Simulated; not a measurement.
# An extra electron or hole in a frame of Li+ PF6- in diethyl carbonate and 1,3-dioxolane from 400 K (106 atoms), part 2 of 5

Does an extra electron or hole in a frame of Li+ PF6- in diethyl carbonate and 1,3-dioxolane from 400 K (106 atoms) stay spread out, or do the atoms trap it?

Kohn-Sham DFT, PBE+D4, PAW (set soft_2), plane waves.

The cell: 27 C, 17 O, 54 H, 1 P, 6 F and 1 Li. The network of contacts between molecules at the start is that of the classical potential that made the cell. Sampling is at Γ alone, for a cell whose shortest periodic width is 11 Å. The liquid is relaxed first.

So far. Step 2 (Single point at the start): The r.m.s. force at the start is 1.0 eV/Å. Step 3 (Relaxation): The relaxation converged after 32 steps, 6.81 eV below its start, with a largest force component of 0.058 eV/Å.

## Step 4: Single point at the relaxed geometry

The electronic structure is read at the final geometry, in a run of its own.

input.yaml

```yaml
crystal:
  lattice:
    - [10.57806, 0.0, 0.0]
    - [0.0, 10.57806, 0.0]
    - [0.0, 0.0, 10.57806]
  atoms:
    - { symbol: C, position: [0.88212, 0.47867, 0.2878] }
    - { symbol: C, position: [0.00921, 0.46221, 0.35002] }
    - { symbol: O, position: [0.99608, 0.36264, 0.44629] }
    - { symbol: C, position: [0.09347, 0.33591, 0.52103] }
    - { symbol: O, position: [0.08649, 0.25062, 0.59946] }
    - { symbol: O, position: [0.1949, 0.40799, 0.50147] }
    [... 94 atom lines left out ...]
    - { symbol: F, position: [0.01633, 0.16646, 0.17386] }
    - { symbol: F, position: [0.90623, 0.28725, 0.02742] }
    - { symbol: F, position: [0.11488, 0.33392, 0.06992] }
    - { symbol: F, position: [0.05982, 0.24924, 0.87511] }
    - { symbol: F, position: [0.17029, 0.12862, 0.02166] }
    - { symbol: Li, position: [0.00443, 0.15727, 0.73008] }
kpoints:
  mp_grid: { grid: [1, 1, 1] }
hamiltonian:
  xc: pbe
  dispersion: d4
scf:
  occupations: { method: fixed }
output:
  forces: true
  stress: true
  populations: true
  dos:
    method: { smearing: { sigma: 0.1 } }
    de: 0.1
    projected: { site_lists: { C: [C], F: [F], H: [H], Li: [Li], O: [O] } }
  eigenvalues: true
  write_density: true
  write_potential: true
  volumetric_format: npy
  elf: true
```

The run is started by

```bash
> dft run input.yaml --threads 4 --pin off --max-ram 8192MiB --backend cpu --events-out ev --progress --plain --runs-dir out
```

Numbers of over 12 decimals in the logs are rounded to 6 here.

The log of the run:

```text
[...]
Crystal: 106 atoms, lattice volume = 1183.636 Å³
Basis set: ecut = 420 eV, 23031 PW (Γ), exchange–correlation on 144×144×144 points (8 copies of the dense FFT grid, shifted against one another)
Bands: 263, of which v1, the nominal top of the filled ones, is band 157 counted from 1 (156 counted from 0)
Symmetry: 1 space group operations
[...]
k-points: 1
[...]
SCF iter   1: F=—  HF=-23097.357438 eV  |F-HF|=—  |Δ(HF+E_count)|=         —  Δρ=5.52e-3  dr2=4.75e-1  ethr=1.77e-3  ⟨swp⟩=5.0  Hψ=1026  notcnv=0  defer=101
[...]
SCF iter  10: F=-23097.240486 eV  HF=-23097.240486 eV  |F-HF|=4.96e-8  |Δ(HF+E_count)|=   1.46e-7  Δρ=1.89e-6  dr2=4.85e-8  ethr=3.18e-11  ⟨swp⟩=26.0  Hψ=2922  notcnv=0
SCF 1 converged in 10 iterations: F = -23097.240486 eV  dr2 = 4.85e-8
[...]
WARN: The input density's exchange-correlation potential varies sharply where the density is thin. Do not read a vacuum level from v_tot or v_xc, or from such a field of the output density. On a cell that repeats whose density bears no net charge and no dipole along the vacuum's axis use v_es (v_loc + v_h of the components); [...]
SCF converged after 10 iterations
Free energy (F): -23097.240486 eV
[...]
Internal energy: -23097.240486 eV  (E = F + TS)
E sigma→0 (E₀):  -23097.240486 eV
Fermi energy:    -0.827676 eV
[...]
--- Forces (eV/Å), atoms counted from 1 ---
  atom   1  C     -0.00234695    -0.00153323     0.00498414
  atom   2  C      0.00076105    -0.00286310    -0.00375026
  atom   3  O      0.00542599     0.00231490     0.00448053
  atom   4  C     -0.00178395    -0.00597867    -0.00920434
  atom   5  O     -0.00276576     0.00158990     0.00057977
  atom   6  O      0.00160028     0.00269505     0.00426285
  atom   7  C     -0.00476073     0.00291725    -0.00239405
  atom   8  C     -0.00117152    -0.00003747    -0.00156620
  atom   9  H     -0.00030910     0.00089926    -0.00238434
  atom  10  H      0.00024669    -0.00041169    -0.00123067
  atom  11  H      0.00025456    -0.00046358    -0.00152909
  atom  12  H     -0.00187038     0.00156319     0.00242600
  atom  13  H      0.00027072     0.00011398    -0.00019413
  atom  14  H      0.00073096    -0.00002186    -0.00123150
[...]
atom 105  F     -0.00808409     0.00311885     0.00065541
  atom 106  Li    -0.00595608    -0.00015368     0.00410887
  max |Σ_I F_I| component: 1.46e-4 eV/Å
--- Stress (GPa, compression-positive) ---
       -0.326947      -0.068144       0.016686
       -0.068144      -0.282809       0.018308
        0.016687       0.018308      -0.337289
  P = ⅓ Tr σ = -0.3157 GPa (-3.157 kbar)
--- Band table (eV) ---
[...]
--- Löwdin populations: 106 sites ---
  site symbol       q [e]
     0      C      4.4500
     1      C      4.0423
     2      O      6.2655
[...]
105     Li      2.2246
  spilling = 0.013148 (of n_electrons = 314.000000)
```

Wall time 16 s (4 threads of Arm Neoverse V1, shared host); peak memory 1.3 GiB; 62 s of CPU time.

The program notes that the exchange-correlation potential is rough where the density is thin.

Numbers from this run:

- free energy: -23097.2405 eV
- free energy per atom: -217.8985 eV/atom
- SCF cycles: 10
- pressure: -0.3157 GPa
- r.m.s. force component: 0.00584 eV/Å
- longest force: 0.06164 eV/Å
- Fermi energy: -0.8277 eV
- gap (highest filled to lowest empty level): 4.698 eV
- spilling of the projection: 0.01315

Löwdin charges by element and coordination (they lack the spilled electrons, 0.039 e an atom on average):

```csv
element,coordination,atoms,mean charge (e),spread,least,most
C,all,27,-0.036,0.326,-0.466,0.726
C,3,3,0.707,0.014,0.696,0.726
C,4,24,-0.129,0.204,-0.466,0.146
F,all,6,-0.472,0.0103,-0.495,-0.465
F,1,5,-0.468,0.0027,-0.472,-0.465
F,2,1,-0.495,0,-0.495,-0.495
H,all,54,0.198,0.0157,0.159,0.232
Li,all,1,0.775,0,0.775,0.775
O,all,17,-0.349,0.0645,-0.494,-0.266
O,1,2,-0.440,0.0014,-0.441,-0.438
O,2,13,-0.327,0.0577,-0.494,-0.266
O,3,2,-0.398,0.0075,-0.405,-0.390
P,all,1,2.42,0,2.42,2.42
```

States in the cell by windows of 1 eV, zero at the Fermi level; the larger projections on atomic orbitals stand beside the total:

```csv
from (eV),to (eV),total,C p,O p,H s,F p
-10,-9,12.2,2.6,2.3,2.7,0.0
-9,-8,6.3,2.0,1.4,1.3,0.0
-8,-7,21.4,6.8,5.0,2.3,4.5
-7,-6,20.7,8.2,7.9,2.5,0.1
-6,-5,30.3,11.5,6.0,4.7,6.6
-5,-4,30.1,13.5,6.9,5.4,3.1
-4,-3,43.2,14.5,8.4,7.5,11.6
-3,-2,31.4,9.0,9.7,5.2,6.1
-2,-1,17.8,2.1,13.8,1.5,0.0
-1,0,13.2,1.1,9.8,2.1,0.0
0,1,1.5,0.1,1.0,0.3,0.0
1,4,0.0,0.0,0.0,0.0,0.0
4,5,3.6,1.0,0.6,0.7,0.0
```

With fixed occupations the program's Fermi level is the highest filled level; weight inside the gap is the broadening of levels at its edges.

Between -26 and -10 eV lie 84 more states.

Not all projections were asked for or kept, so they needn't add up to the total.

The levels nearest the highest filled one (over half full), pooled over k-points and spins:

```
level less the highest filled one (eV)  occupation
                                -0.795           2
                                -0.688           2
                                -0.596           2
                                -0.451           2
                                -0.277           2
                                     0           2
                                  4.70           0
                                  4.90           0
                                  5.20           0
                                  5.40           0
                                  5.42           0
                                  5.56           0
```

Electrostatic potential energy in the bc plane at fractional x = 0.041, with atoms of H and C and O and P and F within 0.2 Å of it. With pseudopotentials it is smooth inside the atoms' cores, unlike the true potential.

Ten even steps from '_' (-44 eV) to '@' (6 eV), each cell a mean:
```
@@@@@@%%**::..::**%%@@@@@@@@@@@@@@@@@@@@@@@@%%@@@@@@@@@@@@@@
@@@@@@@@%%##++--++%%@@@@@@@@@@@@@@@@@@@@@@@@@@@@@@@@@@@@@@@@
@@@@@@@@@@%%::____**@@@@@@@@@@@@@@@@@@@@@@@@@@@@@@%%%%@@@@@@
@@@@@@@@@@%%==..::##@@@@@@@@@@@@@@@@@@@@@@@@@@@@##::==%%@@@@
@@@@@@%%%%%%%%%%%%@@@@@@@@@@@@@@@@@@@@@@@@@@@@@@%%****%%@@@@
%%@@@@##++++##%%@@@@@@@@@@@@@@@@@@@@@@@@@@@@@@@@%%##**######
::##%%##====##%%@@@@@@@@@@@@@@@@@@@@@@@@@@@@@@%%%%##****--__
__++@@%%####%%%%@@@@@@@@@@@@@@@@@@@@@@@@@@@@##++##%%%%**..__
==%%@@@@@@@@##++**%%@@@@@@@@@@@@@@@@@@@@@@@@%%**##%%%%##==::
##@@@@@@@@@@**----##%%%%@@@@@@@@@@@@@@@@@@@@@@%%%%%%##--..::
**%%@@@@@@@@%%****++++**%%@@@@@@@@@@@@@@@@@@@@%%##****..____
::==%%@@@@@@@@@@##==::++%%@@@@@@@@@@@@@@@@@@%%########++::==
==++%%@@@@@@@@@@%%**::::**%%@@@@@@@@@@@@@@@@****%%@@@@%%%%%%
@@@@@@@@@@@@@@@@@@##--::++##%%##==**@@@@@@@@%%%%@@@@@@@@@@@@
@@@@@@@@@@@@@@@@@@@@%%##**::::==..==%%@@@@@@@@@@@@@@@@@@@@@@
@@@@@@@@@@@@@@@@@@@@@@%%++____--##%%@@@@@@@@@@@@@@@@@@@@@@@@
@@@@@@@@@@@@@@@@@@@@@@@@##====##%%@@@@@@@@@@%%%%@@@@@@@@@@@@
@@@@@@@@@@@@@@@@@@@@@@@@%%##%%@@@@@@@@@@@@@@++++##@@@@@@@@@@
@@@@@@@@++==##@@@@@@@@@@@@@@@@@@@@@@@@@@@@@@**++**##%%@@@@@@
@@@@@@##..__--%%@@@@@@@@@@@@@@@@@@@@@@@@@@@@%%++..__++%%@@@@
@@@@@@%%--..==%%@@@@@@@@@@@@@@@@@@@@@@@@@@@@%%--____::##@@@@
@@@@@@%%**--::==##%%@@@@@@@@@@@@@@@@@@@@@@%%++==----**%%@@@@
@@@@@@##--______--##%%@@@@@@@@@@@@@@@@@@@@==..::**%%@@@@@@@@
@@@@@@##::______::##@@@@@@@@@@@@@@@@@@@@@@++::--%%@@@@@@@@@@
```
Columns run along b (10.6 Å; values clipped at the 3rd and 97th percentile), rows up along c (10.6 Å). Atoms in or near the plane, at fractional coordinates: H at (0.55, 0.40), C at (0.83, 0.14), C at (0.94, 0.56), O at (0.98, 0.69), H at (0.02, 0.50), H at (0.85, 0.84), P at (0.21, 0.03), F at (0.25, 0.88).

ELF in the bc plane at fractional x = 0.041, with atoms of H and C and O and P and F within 0.2 Å of it. It is the smooth field of the valence electrons, not physical close to the nuclei.

Ten even steps from '_' (0.00 × 1e-1) to '@' (9.96 × 1e-1), each cell a mean:
```
--++++==--::==++--..__________________..++##%%%%**::________
::====::..--**####++::__________________::--==::..__....____
__....__..++##**####++::______________________..==##%%##..__
________..**%%######++::______________________++@@@@@@@@--__
....______::++****==::________________________--%%@@@@##::..
****::__==--____..______________________..::....--****++==++
%%%%==__**++..__..____________________::++**##**==----**##**
**%%++__....::++**==::________________--**%%@@%%##--..++**--
**++::__..++%%%%%%**==::______________..==##%%%%**::..--####
==::____::##%%%%##**++--::________________::--------++++==++
%%##==__..++####**++++++--..______________..--====**%%**::++
@@@@%%::__::------==**##++::____....____::##@@@@##**##**++@@
@@@@@@--________::**####**::..--##%%--__::@@@@@@%%==----++%%
@@@@%%::______..==####****====%%@@@@##..__==####++::____::**
====::________..==****++++==**@@@@@@%%::__________________..
__________________....--****++##%%%%==____--====--..________
________....________..**@@@@##++--::____==##%%##**==..______
____..--++++++::____..**@@@@##==..____::##%%%%##**--..______
____==##%%%%##**..____..==**==..______::++######**--::::::__
____++%%######**..______________________..::==++==--++##**--
____--**######--..::----..______________....--==::::##%%%%++
______::==**++----==++++==..__________::++######++--**####::
____....::..__..====++++==..__________--##%%####**--::::..__
..--------______--::::::::____________--##%%%%%%##--________
```
Columns run along b (10.6 Å), rows up along c (10.6 Å). Atoms in or near the plane, at fractional coordinates: H at (0.55, 0.40), C at (0.83, 0.14), C at (0.94, 0.56), O at (0.98, 0.69), H at (0.02, 0.50), H at (0.85, 0.84), P at (0.21, 0.03), F at (0.25, 0.88).

Filled and empty levels are parted by 4.70 eV (at Γ alone); a semilocal functional tends to put such gaps too low. In a disordered cell it changes from sample to sample and from frame to frame. Mean Löwdin charges: C -0.04, F -0.47, H +0.20, Li +0.78, O -0.35, P +2.42 e (they miss 1.3 % of the electrons, so they add up to more than the cell's charge).

(Continued in part 3 of 5.)

[Logs are printed without paths, hosts, clocks, repeated set-up lines and the standing remarks that a program may print on its own settings, such as how far it seeks lower states.]

[Hosts, paths, dates, database ids (printed as entryN), source tags and the programs' standing remarks are cut or masked in the printed files.]
